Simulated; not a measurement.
# Quasiparticle gap of InP (F-43m)

How far does one-shot GW move the PBE gap of InP (F-43m)?

Calculated with an electronic-structure code; PBE, then G0W0 on it, plane waves, PAW.

### 1. Starting point

It takes space group F-43m (No. 216, cubic). The conventional cell has a = 5.869 Å, b = 5.869 Å, c = 5.869 Å, α = 90.00°, β = 90.00°, γ = 90.00°. Nearest to In lie 4 P at 2.54 Å. Nearest to P lie 4 In at 2.54 Å. Farther neighbours are not listed.

The cell and positions come from the Crystallography Open Database and are kept as given unless a step says otherwise.

### 2. The PBE band structure

Levels along a band path and on the mesh show where this functional puts the band edges.

This step: DFT, PBE, plane waves, PAW; PAW set soft_1.

Input file input.yaml:

```yaml
crystal:
  lattice:
    - [0.0, 2.93435, 2.93435]
    - [2.93435, 0.0, 2.93435]
    - [2.93435, 2.93435, 0.0]
  atoms:
    - { symbol: In, position: [0.0, 0.0, 0.0] }
    - { symbol: P, position: [0.25, 0.25, 0.25] }
kpoints:
  mp_grid: { grid: [8, 8, 8] }
  band_path:
    path:
      - [[0.0, 0.0, 0.0], [-0.5, -0.5, 0.0], [-0.375, -0.375, 0.25]]
      - [[-0.375, 0.0, 0.375], [0.0, 0.0, 0.0], [0.0, 0.0, 0.5], [-0.5, -0.25, 0.25], [-0.5, -0.5, 0.0]]
    npoints: 10
hamiltonian:
  xc: pbe
  pseudopotentials: { kind: paw, paw: { folder: soft_1 } }
scf:
  occupations: { method: fermi_dirac, width: 0.02 }
  n_extra_bands: 4
output:
  eigenvalues: true
  write_density: true
  write_potential: true
  elf: true
  volumetric_format: npy
```

Command:

```console
> dft run input.yaml --threads 3 --pin off --max-ram 92160MiB --backend cuda --events-out ev --progress --plain --runs-dir out --devices 1 --max-vram 13GiB
```

Numbers of over 12 decimals in the logs are rounded to 6 here.

The program printed:

```text
scf.n_extra_bands = 4 over 9 filled bands (N_el = 18.0): the run solves 13 bands
GPUs: using 1 of 1 available (devices: 1).
Engine: dft, x86_64-unknown-linux-gnu
Pseudopotentials: kind: paw
Pseudopotential: In, paw, valence charge 13, recommended cutoff 420 eV (normal), soft_1/In.paw
Pseudopotential: P, paw, valence charge 5, recommended cutoff 420 eV (normal), soft_1/P.paw
Functional definition: PBE
  parameter kappa = 0.804
  parameter beta = 0.066725
  exchange = pbe_x(kappa = kappa, mu = beta*pi^2/3)
  correlation = pbe_c(beta = beta)
device memory: the entry about to start is reckoned to put 0.7 GiB on a device that reports 65.1 GiB free (of which the cap on the GPU budget leaves the run 13.0 GiB)
GPU FFT provider: cuFFT
GPU libraries: cuBLAS 13.8.2, cuFFT 12.4.0, cuSOLVER 12.3.4
Crystal: 2 atoms, lattice volume = 50.532 Å³
Basis set: ecut = 420 eV, 965 PW (Γ)
Bands: 13, of which v1, the nominal top of the filled ones, is band 9 counted from 1 (8 counted from 0)
Symmetry: 24 space group operations
Space group: F-43m (ITA 216), of the structure as read, at distance tolerance 3.7e-5 Å
k-points: 29 of 512 (time reversal used)
Non-local potential: In, projectors of the file, l = 0: 2, l = 1: 2, l = 2: 2, l = 3: 1
Non-local potential: P, projectors of the file, l = 0: 2, l = 1: 2, l = 2: 1
PAW form: soft (Blöchl's): semilocal exchange-correlation on the pseudo side does not see the compensation charge
PAW one-centre angular grid: In, 590 points (default); XC on 64 Gauss nodes
PAW one-centre angular grid: P, 110 points (default); XC on 64 Gauss nodes
Initial density: superposition of atomic densities (chi_scale 0.1, normalization cell, long waves kept (reshape's long-wave potential 0.00 eV rms))
Initial wavefunctions: pseudopotential atomic-orbital guess
GPU buffer pool allocated for 27000 grid points (all kernels)
GPU transforms: local potential and band sums: pruned to the plane-wave sphere, on 27×27×27
Functional: x = pbe(κ = 0.804, μ = 0.219515), c = pbe(β = 0.066725)
SCF iter   1: F=—  HF=-6354.278631 eV  |F-HF|=—  |Δ(HF+E_count)|=         —  Δρ=3.46e-2  dr2=8.74e-1  ethr=3.10e-3  ⟨swp⟩=7.2  Hψ=2740  notcnv=0
preconditioner: auto → none  [insulator: Δε(μ)=0.973 eV  Ē_g=14.482 eV  σ=0.020 eV  W_gap=1.00  n_scr=14 (ndim 8)  ℏωp=22.2 eV  f_vac=0.000  D(μ)=0.00/eV (n_scr^D=0)  ε∞_Penn≈3.3]
SCF iter   2: F=—  HF=-6354.061172 eV  |F-HF|=—  |Δ(HF+E_count)|=   2.17e-1  Δρ=1.58e-2  dr2=8.89e-2  ethr=3.10e-3  ⟨swp⟩=3.2  Hψ=917  notcnv=0
SCF iter   3: F=—  HF=-6354.052653 eV  |F-HF|=—  |Δ(HF+E_count)|=   8.52e-3  Δρ=6.40e-3  dr2=1.46e-2  ethr=4.94e-4  ⟨swp⟩=2.8  Hψ=664  notcnv=0
SCF iter   4: F=—  HF=-6354.053033 eV  |F-HF|=—  |Δ(HF+E_count)|=   3.80e-4  Δρ=1.05e-3  dr2=3.80e-4  ethr=8.09e-5  ⟨swp⟩=3.5  Hψ=770  notcnv=0
SCF iter   5: F=—  HF=-6354.052821 eV  |F-HF|=—  |Δ(HF+E_count)|=   2.12e-4  Δρ=2.43e-4  dr2=1.39e-5  ethr=2.11e-6  ⟨swp⟩=2.0  Hψ=664  notcnv=0
SCF iter   6: F=—  HF=-6354.052871 eV  |F-HF|=—  |Δ(HF+E_count)|=   5.06e-5  Δρ=3.46e-5  dr2=3.92e-7  ethr=7.71e-8  ⟨swp⟩=3.0  Hψ=642  notcnv=0
SCF iter   7: F=-6354.052871 eV  HF=-6354.052871 eV  |F-HF|=6.30e-9  |Δ(HF+E_count)|=   1.35e-7  Δρ=3.75e-6  dr2=4.60e-9  ethr=5.56e-10  ⟨swp⟩=5.2  Hψ=1677  notcnv=0
SCF 1 converged in 7 iterations: F = -6354.052871 eV  dr2 = 4.60e-9
  greatest PAW one-centre occupation: 0.981 electrons in one spin orbital (limit 2), on the In atom at site 0 (counted from 0), in its partial waves of l = 2
device memory: the entry about to start is reckoned to put 0.8 GiB on a device that reports 58.4 GiB free (of which the cap on the GPU budget leaves the run 13.0 GiB)
NSCF: frozen V_eff on 62 k-points, pencils in batches of 32, up to order 60
SCF converged after 7 iterations
Free energy (F): -6354.052871 eV
Harris-Foulkes:  -6354.052871 eV  (|F-HF|=6.30e-9)
Internal energy: -6354.052871 eV  (E = F + TS)
E sigma→0 (E₀):  -6354.052871 eV
Fermi energy:    7.337387 eV
--- Per-component energies (eV) ---
  E_band       = -52.191001
  E_kinetic    = 287.740567
  E_local      = -1333.484618  (includes V_loc(G=0)·N_el)
  E_nonlocal   = 359.652999
  E_hartree    = 535.119735
  E_xc         = -215.482153
  E_vxc        = -150.000808  (∫ρ·V_xc dr)
  E_paw        = -4768.492889  (= ΣΔE_a)
  E_vpaw       = -286.337882  (= ΣTr[D̂ρ^β])
  E_aug_tail   = 0.000148  (compensation charges beyond the density's cutoff)
  E_ewald      = -1219.106662
  E_smearing   = -0.000000  (= −TS)
  E_closure    = -0.000000  (closes the sum)
  Σ components = -6354.052871   (vs F -6354.052871, Δ=0.00e0)
--- Band table (eV; the first three rows and the last of 29) ---
  k-point 0: bands = [... 5 lower, -4.5095, 6.9803, 6.9803, 6.9803, 7.6725, 11.0695, 11.0695, 11.0695]
  k-point 1: bands = [... 5 lower, -4.3320, 5.4422, 6.7956, 6.7956, 8.6206, 11.2196, 11.3450, 11.3450]
  k-point 2: bands = [... 5 lower, -3.8367, 3.5492, 6.4268, 6.4268, 8.7666, 11.7666, 11.7666, 12.2889]
  k-point 28: bands = [... 5 lower, -2.0714, 1.3995, 4.0456, 4.0881, 11.2704, 11.3442, 12.5400, 13.1851]
```

Wall time 8.5 s (1 × NVIDIA H100 80GB HBM3 (shared by 6 runs) with 3 threads of AMD EPYC 7R13 (Zen 3), shared host); peak memory 0.89 GiB; 2.8 s of CPU time.

In the SCF lines HF is the Harris–Foulkes energy and dr2 the Hartree energy of the density residual, in eV; the loop may stop once dr2 is under the threshold and the program's other checks hold. Hψ counts applications of the Hamiltonian.

Numbers from this step:

* filled bands: 9
* gap: 0.6922 eV
* valence top at: Γ
* conduction bottom at: Γ
* least direct gap: 0.6922 eV

Over mesh and path the gap is 0.692 eV, direct, at k = Γ.

The electronic bands at the labelled points (eV, zero at the top of the highest nominally filled band):

```tsv
point	band 6	band 7	band 8	band 9	band 10	band 11	band 12	band 13
Γ	-11.49	0.00	0.00	0.00	0.69	4.09	4.09	4.09
halfway	-10.60	-3.33	-1.40	-1.40	2.49	3.12	6.37	6.37
X	-9.13	-5.73	-2.31	-2.31	1.77	2.27	9.18	9.56
halfway	-9.11	-5.69	-2.73	-2.21	2.05	2.87	8.37	8.68
U	-9.14	-5.59	-3.28	-1.93	2.36	4.38	7.49	7.52
jump to K	-9.14	-5.59	-3.28	-1.93	2.36	4.38	7.49	7.52
halfway	-10.51	-3.79	-1.99	-0.57	2.82	4.68	4.99	5.21
Γ	-11.49	0.00	0.00	0.00	0.69	4.09	4.09	4.09
halfway	-10.82	-3.43	-0.55	-0.55	1.79	4.79	4.79	5.31
L	-9.78	-5.71	-0.97	-0.97	1.49	4.81	4.81	7.10
halfway	-9.46	-5.52	-2.68	-1.62	3.16	4.18	5.87	7.21
W	-9.05	-5.58	-2.93	-2.89	4.29	4.36	5.56	6.20
halfway	-9.09	-5.66	-2.64	-2.63	2.69	3.10	7.64	7.72
X	-9.13	-5.73	-2.31	-2.31	1.77	2.27	9.18	9.56
```

The electronic bands as a text plot (rows in eV, shown from -8.0 to 4.1 only):

```
    3.8 |+++             +          ++++                +   +
    3.3 |   +  +        +                             ++    ++
    2.8 |    ++ ++     +   ++++++                    +       ++
    2.3 |   +  ++ +++++ +++      +++                +         +++
    1.8 |  +     +++++++            +     +++++   ++           ++
    1.3 | +                          +   +     +++
    0.8 |+                            +++
    0.3 |
   -0.2 |***                     ***********
   -0.7 | * *                  ** ** *  *   ****
   -1.2 |  * ***            ***  *  *    *      ******
   -1.7 |   *   *         **              *        ** **
   -2.2 |        *********      * **                 *  *      **
   -2.7 |    **        *     ***           *          ** ******
   -3.2 |      *        *****    *          *           **
   -3.7 |                       *
   -4.2 |       *              *             *
   -4.7 |        *           **               *
   -5.2 |         **       **                  *
   -5.7 |           *******                     *****************
   -6.2 |
   -6.7 |
   -7.2 |
   -7.7 |
         Γ           X  U|K            Γ         L        W     X
```

ELF in the ac plane of a cell with a along [110], b along [-110] and c along [001] of the cube at fractional y = 0.000, with atoms of In and P within 0.2 Å of it. It is the smooth field of the valence electrons, not physical close to the nuclei.

Ten even steps from '0' (0.01) to '9' (0.87), each cell a mean:
```
01247887421001257875210
12379999732112489898421
22599559952223897479732
23796006973225982039952
13785116863125883138852
02578778751013687678630
00358887520001478887410
00135665310000246664100
00001221000000012221000
00000000000000000000000
00000000000000000000000
11100000011111000000011
22210000122222100000122
22221001222222210001222
01222112221012221112221
00223443220001234443210
```
Columns run along a (8.3 Å), rows up along c (5.9 Å), edges of the conventional cell, whose origin can differ from the input's. Atoms in or near the plane, at fractional coordinates: In at (0.50, 0.00), In at (0.00, 0.00), P at (0.75, 0.75), P at (0.25, 0.75).

Electrostatic potential energy in the ac plane of a cell with a along [110], b along [-110] and c along [001] of the cube at fractional y = 0.000, with atoms of In and P within 0.2 Å of it. With pseudopotentials it is smooth inside the atoms' cores, unlike the true potential.

Ten even steps from '_' (-40 eV) to '@' (11 eV), each cell a mean:
```
..::==%%@@@@@@@@%%==::....--**%%@@@@@@%%**::..
::--**%%##****##%%**--::--++##%%**++**%%##++::
**##%%##--____--##%%##****%%%%**..__..**%%%%**
@@@@%%**..____..**@@@@@@@@@@%%--______==%%@@@@
@@@@@@##..____::##@@@@@@@@@@%%==______==%%@@@@
@@@@@@%%++::::++%%@@@@@@@@@@@@##--::==##@@@@@@
@@@@@@@@%%####%%@@@@@@@@@@@@@@@@%%##%%@@@@@@@@
@@@@@@@@@@@@@@@@@@@@@@@@@@@@@@@@@@@@@@@@@@@@@@
@@@@@@@@@@@@@@@@@@@@@@@@@@@@@@@@@@@@@@@@@@@@@@
@@@@@@@@@@@@@@@@@@@@@@@@@@@@@@@@@@@@@@@@@@@@@@
@@@@@@@@@@@@@@@@@@@@@@@@@@@@@@@@@@@@@@@@@@@@@@
@@@@@@@@@@@@@@@@@@@@@@@@@@@@@@@@@@@@@@@@@@@@@@
%%%%@@@@@@@@@@@@@@@@%%%%%%@@@@@@@@@@@@@@@@%%%%
==++%%@@@@@@@@@@@@##++==++##%%@@@@@@@@@@%%**==
..::++%%@@@@@@@@%%++::..::--##@@@@@@@@@@##--::
....==%%@@@@@@@@%%==......::**@@@@@@@@%%**::..
```
Columns run along a (8.3 Å; values clipped at the 3rd and 97th percentile), rows up along c (5.9 Å), edges of the conventional cell, whose origin can differ from the input's. Atoms in or near the plane, at fractional coordinates: In at (0.50, 0.00), In at (0.00, 0.00), P at (0.75, 0.75), P at (0.25, 0.75).

[end of part 1 of 2]

[Paths, hosts, dates, memory and timing lines, banners, echoed tables and standing remarks are left out of the program output.]

[Logs are printed without paths, hosts, clocks, repeated set-up lines and the standing remarks that a program may print on its own settings, such as how far it seeks lower states.]

[Runs of the session that timed out or met a known fault of the program may be left out.]

[Cells called generated may have been cut or substituted from an entry of the Crystallography Open Database or the Materials Project.]

[Hosts, paths, dates, database ids (printed as entryN), source tags and the programs' standing remarks are cut or masked in the printed files.]

[Where an RPA ε∞ is given, it is that of the G0W0 mesh and is not shown converged in it. Names of k-points follow the symmetry that the program found, which can be lower than the space group named. Band edges on a path are those of the sampled points; other points can move an edge, and change direct to indirect where valleys lie close.]

[Hybrid gaps are those of their k-mesh and are not shown converged in it.]
